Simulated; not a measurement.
## Band gap of MoSO (2H monolayer (Janus)) from density functionals to GW

What gap does each level of theory give for MoSO (2H monolayer (Janus)), and in what time?

Method: density functionals, hybrids and G0W0, plane waves, PAW.

Report form: the programs' logs are mostly left out.

In doubt: masses and optical values from hybrid runs of this build are listed as unsure, which bears on the screening that GW takes from such a start.

## (1) The starting structure

The cell holds 3 atoms: 1 Mo, 1 O and 1 S. Its edges and angles: a = 3.000 Å, b = 3.000 Å, c = 28.800 Å, α = 90.0°, β = 90.0°, γ = 120.0°. Vacuum lies along c.

The structure was relaxed with PBE. The runs that relaxed it are not among those shown. The Coulomb interaction is cut off across the vacuum.

The logs state that the PAW files were generated under PBE.

## (2) PBE on the 9×9×1 mesh

Levels along a band path and on the mesh show where this functional puts the band edges.

This step: DFT, PBE, plane waves, PAW; PAW set soft_1.

Input file input.yaml:

```yaml
crystal:
  lattice:
    - [3.0000149636, 0.0, 0.0]
    - [-1.5000074818, 2.5980891702, 0.0]
    - [0.0, 0.0, 28.8]
  atoms:
    - { symbol: Mo, position: [0.3333333333, 0.6666666667, 0.5083329186] }
    - { symbol: O, position: [0.6666666667, 0.3333333333, 0.5482210235] }
    - { symbol: S, position: [0.6666666667, 0.3333333333, 0.4517789765] }
  periodic: [true, true, false]
kpoints:
  mp_grid: { grid: [9, 9, 1] }
  band_path:
    path:
      - [0, 0, 0]
      - [0.5, 0, 0]
      - [0.3333333333333, 0.3333333333333, 0]
      - [0, 0, 0]
    npoints: 10
hamiltonian:
  xc: pbe
  pseudopotentials: { kind: paw, paw: { folder: soft_1 } }
scf:
  occupations: { method: fermi_dirac, width: 0.02 }
  n_extra_bands: 5
output:
  eigenvalues: true
  forces: true
  stress: true
  write_density: true
  write_potential: true
  elf: true
  volumetric_format: npy
```

Command:

```bash
$ dft run input.yaml --threads 4 --pin off --max-ram 17510MiB --backend cpu --events-out ev --progress --plain --runs-dir out
```

Elapsed: 4 s, on 4 threads of Arm Neoverse V2, shared host; peak memory 0.49 GiB.

This step gave:

| Quantity | Value |
| --- | --- |
| filled bands | 13 |
| gap | 1.088 eV |
| valence top at | Γ |
| conduction bottom at | K |
| least direct gap | 2.041 eV |
| cell height | 28.80 Å |
| thickness between outer atoms | 2.778 Å |
| ionisation potential (top face) | 6.680 eV |
| electron affinity (top face) | 5.592 eV |

Over mesh and path the gap is 1.088 eV, from k = Γ to k = (0.333, 0.333, 0.000). The least direct gap found is 2.041 eV, at k = Γ. The program's warnings for this run: xc potential rough in thin density.

## (3) PBE+SOC on the 9×9×1 mesh

This run has two-component orbitals with spin-orbit coupling.

This step: DFT, PBE with spin-orbit coupling, plane waves, PAW; PAW set soft_1.

input.yaml, the sections that differ from step 2:

```yaml
hamiltonian:
  xc: pbe
  pseudopotentials: { kind: paw_fr, paw: { folder: soft_1 } }
scf:
  occupations: { method: fermi_dirac, width: 0.02 }
  n_extra_bands: 10
magnetization:
  noncollinear: true
  spin_orbit: true
output:
  eigenvalues: true
  forces: true
  stress: true
# crystal, kpoints: as in step 2
```

It took 17 s on 4 threads; peak memory 1 GiB; 65 s of CPU time.

Numbers from this step:

* filled bands: 26
* gap: 1.083 eV
* valence top at: Γ
* conduction bottom at: K
* least direct gap: 2.028 eV
* cell height: 28.80 Å
* thickness between outer atoms: 2.778 Å
* ionisation potential (top face): 6.678 eV
* electron affinity (top face): 5.596 eV

Over mesh and path the gap is 1.083 eV, from k = Γ to k = (0.333, 0.333, 0.000). The least direct gap found is 2.028 eV, at k = (0.050, 0.000, 0.000). PBE+SOC against PBE: 1.083 − 1.088 = −0.005 eV, with the same mesh, set of files (read in its fully relativistic form for the spin-orbit run) and cutoff, and both edges at the same k points.

## (4) r2SCAN on the 9×9×1 mesh

r2SCAN is a meta-GGA: it depends on the kinetic-energy density as well as on the density and its gradient.

This step: DFT, r2SCAN, plane waves, PAW; PAW set soft_1.

input.yaml, the sections that differ from step 3:

```yaml
kpoints:
  mp_grid: { grid: [9, 9, 1] }
  band_path:
    path: [[0.0, 0.0, 0.0], [0.5, 0.0, 0.0], [0.3333333333, 0.3333333333, 0.0]]
    npoints: 1
hamiltonian:
  xc: r2scan
  pseudopotentials: { kind: paw, paw: { folder: soft_1 } }
scf:
  occupations: { method: fixed }
  n_extra_bands: 5
# crystal, output: as in step 3
# magnetization: removed
```

It took 5.8 s on 4 threads; peak memory 0.89 GiB.

This step gave:

```yaml
gap: 1.180 eV
valence_top_at: Γ
conduction_bottom_at: K
least_direct_gap: 2.246 eV
ionisation_potential_top_face: 6.964 eV
electron_affinity_top_face: 5.784 eV
```

Over mesh and listed points the gap is 1.180 eV, from k = Γ to k = (0.333, 0.333, 0.000). The least direct gap found is 2.246 eV, at k = Γ. r2SCAN against PBE: 1.180 − 1.088 = +0.092 eV. The runs also differ in plane-wave cutoff (420 eV and 500 eV), so how much of this comes from the functional alone is not known. The program's warnings for this run: metallic iterate.

## (5) HSE06 on the 6×6×1 mesh

HSE06 mixes in a quarter of exact exchange at short range.

This step: DFT, HSE06, plane waves, PAW; PAW set soft_1.

Edit input.yaml of step 4 so:

```diff
@@ -11,3 +11,3 @@
 kpoints:
-  mp_grid: { grid: [9, 9, 1] }
+  mp_grid: { grid: [6, 6, 1] }
   band_path:
@@ -16,3 +16,3 @@
 hamiltonian:
-  xc: r2scan
+  xc: hse06
   pseudopotentials: { kind: paw, paw: { folder: soft_1 } }
@@ -21,5 +21,4 @@
   n_extra_bands: 5
+  convergence: { dr2_threshold: 1.0e-10 }
 output:
   eigenvalues: true
-  forces: true
-  stress: true
```

Elapsed: 32 s, on 4 threads; peak memory 2.5 GiB.

This step gave:

* gap: 1.635 eV
* valence top at: Γ
* conduction bottom at: K
* least direct gap: 2.696 eV
* ionisation potential (top face): 7.419 eV
* electron affinity (top face): 5.784 eV
* exact-exchange fraction: 0.25

Over mesh and listed points the gap is 1.635 eV, from k = Γ to k = (0.333, 0.333, 0.000). The least direct gap found is 2.696 eV, at k = (0.333, 0.333, 0.000). HSE06 against PBE: 1.635 − 1.088 = +0.547 eV. The runs also differ in mesh (9×9×1 and 6×6×1), so how much of this comes from the functional alone is not known. The program's warnings for this run: metallic iterate.

## (6) PBE0 on the 6×6×1 mesh

PBE0 mixes in a quarter of exact exchange at all distances.

This step: DFT, PBE0, plane waves, PAW; PAW set soft_1.

Edit input.yaml of step 5 so:

```diff
@@ -16,3 +16,3 @@
 hamiltonian:
-  xc: hse06
+  xc: pbe0
   pseudopotentials: { kind: paw, paw: { folder: soft_1 } }
@@ -21,3 +21,2 @@
   n_extra_bands: 5
-  convergence: { dr2_threshold: 1.0e-10 }
 output:
```

Run time: 28 s. Hardware: 4 threads; peak memory 2.5 GiB.

This step gave:

```
gap                             : 2.317 eV
valence top at                  : Γ
conduction bottom at            : K
least direct gap                : 3.385 eV
ionisation potential (top face) : 7.784 eV
electron affinity (top face)    : 5.467 eV
exact-exchange fraction         : 0.25
```

Over mesh and listed points the gap is 2.317 eV, from k = Γ to k = (0.333, 0.333, 0.000). The least direct gap found is 3.385 eV, at k = (0.333, 0.333, 0.000). PBE0 against HSE06: 2.317 − 1.635 = +0.682 eV, with the same mesh, files and cutoff, and both edges at the same k points. The program's warnings for this run: metallic iterate.

## (7) G0W0@PBE, 6×6×1 mesh, 435 empty bands, screening to 90 eV, PAW set soft_1 files

G0W0 replaces the xc potential by a self-energy built once from the orbitals of the start. Levels are corrected in the window of bands that the input names, at points of the mesh.

This step: G0W0 on PBE, plane waves, PAW; PAW set soft_1.

Edit input.yaml of step 6 so:

```diff
@@ -12,7 +12,4 @@
   mp_grid: { grid: [6, 6, 1] }
-  band_path:
-    path: [[0.0, 0.0, 0.0], [0.5, 0.0, 0.0], [0.3333333333, 0.3333333333, 0.0]]
-    npoints: 1
 hamiltonian:
-  xc: pbe0
+  xc: pbe
   pseudopotentials: { kind: paw, paw: { folder: soft_1 } }
@@ -20,4 +17,8 @@
   occupations: { method: fixed }
-  n_extra_bands: 5
-output:
-  eigenvalues: true
+  convergence: { dr2_threshold: 1.0e-10 }
+gw:
+  n_empty_bands: 435
+  ecut_chi: 90.0
+  qp_bands: [v2, c2]
+  qp_kpoints: band_edges
+  screening: { model: contour_deformation }
```

Run time: 2.7 min. Hardware: 4 threads; peak memory 3.4 GiB.

This step gave:

```yaml
bands_summed: 448
plane_waves_in_the_screening_matrix: 447
g0w0_gap_over_the_corrected_points: 1.880 eV
k_of_the_valence_top: 0, 0, 0
k_of_the_conduction_bottom: 0.3333, 0.3333, 0
starting_gap_on_the_mesh: 1.088 eV
z_at_the_valence_top: 0.7089
z_at_the_conduction_bottom: 0.7124
least_direct_g0w0_gap_over_the_corrected_points: 2.946 eV
```

Over 6 of 7 irreducible mesh points the G0W0 gap is 1.880 eV, from k = Γ to k = (0.333, 0.333, 0.000). The PBE gap of this run on the mesh is 1.088 eV. The two states that bound the G0W0 gap lie that far apart at the start, so the correction of the gap is 1.880 − 1.088 = +0.792 eV. The program's warnings for this run: metallic iterate.

## (8) G0W0@HSE06, 6×6×1 mesh, 202 empty bands, screening to 54 eV, PAW set soft_1 files

This step: G0W0 on HSE06, plane waves, PAW; PAW set soft_1.

Edit input.yaml of step 7 so:

```diff
@@ -13,3 +13,3 @@
 hamiltonian:
-  xc: pbe
+  xc: hse06
   pseudopotentials: { kind: paw, paw: { folder: soft_1 } }
@@ -17,6 +17,5 @@
   occupations: { method: fixed }
-  convergence: { dr2_threshold: 1.0e-10 }
 gw:
-  n_empty_bands: 435
-  ecut_chi: 90.0
+  n_empty_bands: 202
+  ecut_chi: 54.0
   qp_bands: [v2, c2]
```

Elapsed: 2.1 min, on 4 threads; peak memory 2.5 GiB.

This step gave:

| Quantity | Value |
| --- | --- |
| bands summed | 215 |
| plane waves in the screening matrix | 197 |
| G0W0 gap over the corrected points | 2.111 eV |
| k of the valence top | 0, 0, 0 |
| k of the conduction bottom | 0.3333, 0.3333, 0 |
| starting gap on the mesh | 1.635 eV |
| Z at the valence top | 0.7502 |
| Z at the conduction bottom | 0.7517 |
| least direct G0W0 gap over the corrected points | 3.221 eV |

Over 6 of 7 irreducible mesh points the G0W0 gap is 2.111 eV, from k = Γ to k = (0.333, 0.333, 0.000). The HSE06 gap of this run on the mesh is 1.635 eV. The two states that bound the G0W0 gap lie that far apart at the start, so the correction of the gap is 2.111 − 1.635 = +0.476 eV. G0W0@HSE06 against G0W0@PBE with 215 bands (a further run, in the table below): 2.111 − 1.913 = +0.198 eV, with the same mesh, files and cutoffs, and both edges at the same k points. The program's warnings for this run: metallic iterate.

## (9) The ladder

Each gap is the least one over the points named; times are wall times on shared hosts, not benchmarks. A G0W0 time includes the run's own self-consistent start. Runs with listed points see these and the mesh alone, so an edge that moves elsewhere is missed. Rows marked * are further runs, not shown as steps, whose inputs differ from the G0W0 step on the same start in the columns given; solver thresholds can differ too.

```
     level   mesh       files, cutoff  bands summed, screening                            points  gap (eV)  valence top      conduction bottom  least direct gap (eV)     time
       PBE  9×9×1  soft_1 PAW, 420 eV                        -                     mesh and path     1.088            Γ  (0.333, 0.333, 0.000)                  2.041      4 s
   PBE+SOC  9×9×1  soft_1 PAW, 420 eV                        -                     mesh and path     1.083            Γ  (0.333, 0.333, 0.000)                  2.028     17 s
    r2SCAN  9×9×1  soft_1 PAW, 500 eV                        -            mesh and listed points     1.180            Γ  (0.333, 0.333, 0.000)                  2.246    5.8 s
     HSE06  6×6×1  soft_1 PAW, 420 eV                        -            mesh and listed points     1.635            Γ  (0.333, 0.333, 0.000)                  2.696     32 s
      PBE0  6×6×1  soft_1 PAW, 420 eV                        -            mesh and listed points     2.317            Γ  (0.333, 0.333, 0.000)                  3.385     28 s
 G0W0@PBE*  6×6×1  soft_1 PAW, 420 eV                84, 27 eV    6 of 7 irreducible mesh points     2.120            Γ  (0.333, 0.333, 0.000)                  2.953     11 s
 G0W0@PBE*  6×6×1  soft_1 PAW, 420 eV               215, 54 eV    6 of 7 irreducible mesh points     1.913            Γ  (0.333, 0.333, 0.000)                  2.941     34 s
  G0W0@PBE  6×6×1  soft_1 PAW, 420 eV               448, 90 eV    6 of 7 irreducible mesh points     1.880            Γ  (0.333, 0.333, 0.000)                  2.946  2.7 min
 G0W0@PBE*  6×6×1  soft_1 PAW, 420 eV              812, 135 eV    6 of 7 irreducible mesh points     1.900            Γ  (0.333, 0.333, 0.000)                  2.961   10 min
 G0W0@PBE*  9×9×1  soft_1 PAW, 420 eV               215, 54 eV  10 of 12 irreducible mesh points     1.916            Γ  (0.333, 0.333, 0.000)                  2.941    100 s
 G0W0@PBE*  3×3×1  soft_1 PAW, 420 eV               215, 54 eV     all 3 irreducible mesh points     1.780            Γ  (0.333, 0.333, 0.000)                  2.776    9.9 s
G0W0@HSE06  6×6×1  soft_1 PAW, 420 eV               215, 54 eV    6 of 7 irreducible mesh points     2.111            Γ  (0.333, 0.333, 0.000)                  3.221  2.1 min
```

## (10) Results

```json
{"PBE, over mesh and path": "1.088 eV", "PBE+SOC, over mesh and path": "1.083 eV", "r2SCAN, over mesh and listed points": "1.180 eV", "HSE06, over mesh and listed points": "1.635 eV", "PBE0, over mesh and listed points": "2.317 eV", "G0W0@PBE (448 bands, 6×6×1), over 6 of 7 irreducible mesh points": "1.880 eV", "G0W0@HSE06, over 6 of 7 irreducible mesh points": "2.111 eV", "known limits": "finite bands, screening cutoff and k mesh; no spin-orbit coupling in G0W0; screening cutoff under 40 eV in some runs; crude mesh"}
```

What this shows: The rows run from 1.083 eV (PBE+SOC) to 2.317 eV (PBE0). They differ in mesh, plane-wave cutoff, bands and screening cutoff of G0W0 and the points over which the gap was sought as well as in level, so only pairs that share these are like for like. PBE+SOC against PBE: 1.083 − 1.088 = −0.005 eV, with the same mesh, set of files (read in its fully relativistic form for the spin-orbit run) and cutoff, and both edges at the same k points. PBE0 against HSE06: 2.317 − 1.635 = +0.682 eV, with the same mesh, files and cutoff, and both edges at the same k points. G0W0@HSE06 against G0W0@PBE with 215 bands: 2.111 − 1.913 = +0.198 eV, with the same mesh, files and cutoffs, and both edges at the same k points. G0W0@PBE (448 bands, 6×6×1) moves the gap of its own start on the mesh by 1.880 − 1.088 = +0.792 eV, between the same two levels. Both edges that PBE shows over mesh and path lie at k points where levels were corrected. Levels at other points were not corrected, so a lower G0W0 gap elsewhere in the zone is not ruled out. G0W0@HSE06 moves the gap of its own start on the mesh by 2.111 − 1.635 = +0.476 eV, between the same two levels. Both edges that HSE06 shows over mesh and listed points lie at k points where levels were corrected. Levels at other points were not corrected, so a lower G0W0 gap elsewhere in the zone is not ruled out. What spin-orbit coupling does to the G0W0 levels was not computed, so no sum with the G0W0 gap is formed. For G0W0@PBE: from 84 bands and 27 eV to 812 bands and 135 eV the gap moves by 1.900 − 2.120 = −0.220 eV (rung by rung 2.120, 1.913, 1.880, 1.900 eV); bands and screening cutoff rise together, so their parts are not told apart. The gap turns back along the series (2.120, 1.913, 1.880, 1.900 eV), so no line is drawn and the limit is not known. The other G0W0 rows are shown at one basis each (215 bands), so their distance from the limit is not known here. With the 9×9×1 mesh in place of the 6×6×1 mesh and all else as in the G0W0@PBE row with 215 bands, the gap differs by 1.916 − 1.913 = +0.003 eV, and that of the start by 1.088 − 1.088 = +0.000 eV. With the 3×3×1 mesh in place of the 6×6×1 mesh and all else as in the G0W0@PBE row with 215 bands, the gap differs by 1.780 − 1.913 = −0.133 eV, and that of the start by 1.099 − 1.088 = +0.011 eV. For G0W0@PBE (448 bands, 6×6×1): the program's warnings for this run: metallic iterate. For G0W0@HSE06: the program's warnings for this run: metallic iterate. For the further run with 84 bands on the 6×6×1 mesh, the program warns: metallic iterate. For the further run with 215 bands on the 6×6×1 mesh, the program warns: metallic iterate. For the further run with 812 bands on the 6×6×1 mesh, the program warns: metallic iterate. For the further run with 215 bands on the 9×9×1 mesh, the program warns: metallic iterate. For the further run with 215 bands on the 3×3×1 mesh, the program warns: metallic iterate. The G0W0 runs are scalar-relativistic. G0W0 is shown with one set of atomic data (soft_1 PAW), so the error from the files is not known here. A screening cutoff under 40 eV is crude: G0W0@PBE with 84 bands at 27 eV. The 3×3×1 mesh is crude for this cell: the images of its supercell lie only 9 Å apart.

[Paths, hosts, dates, memory and timing lines, banners, echoed tables and standing remarks are left out of the program output.]

[Logs are printed without paths, hosts, clocks, repeated set-up lines and the standing remarks that a program may print on its own settings, such as how far it seeks lower states.]

[Runs of the session that timed out or met a known fault of the program may be left out.]

[Cells called generated may have been cut or substituted from an entry of the Crystallography Open Database or the Materials Project.]

[Hosts, paths, dates, database ids (printed as entryN), source tags and the programs' standing remarks are cut or masked in the printed files.]
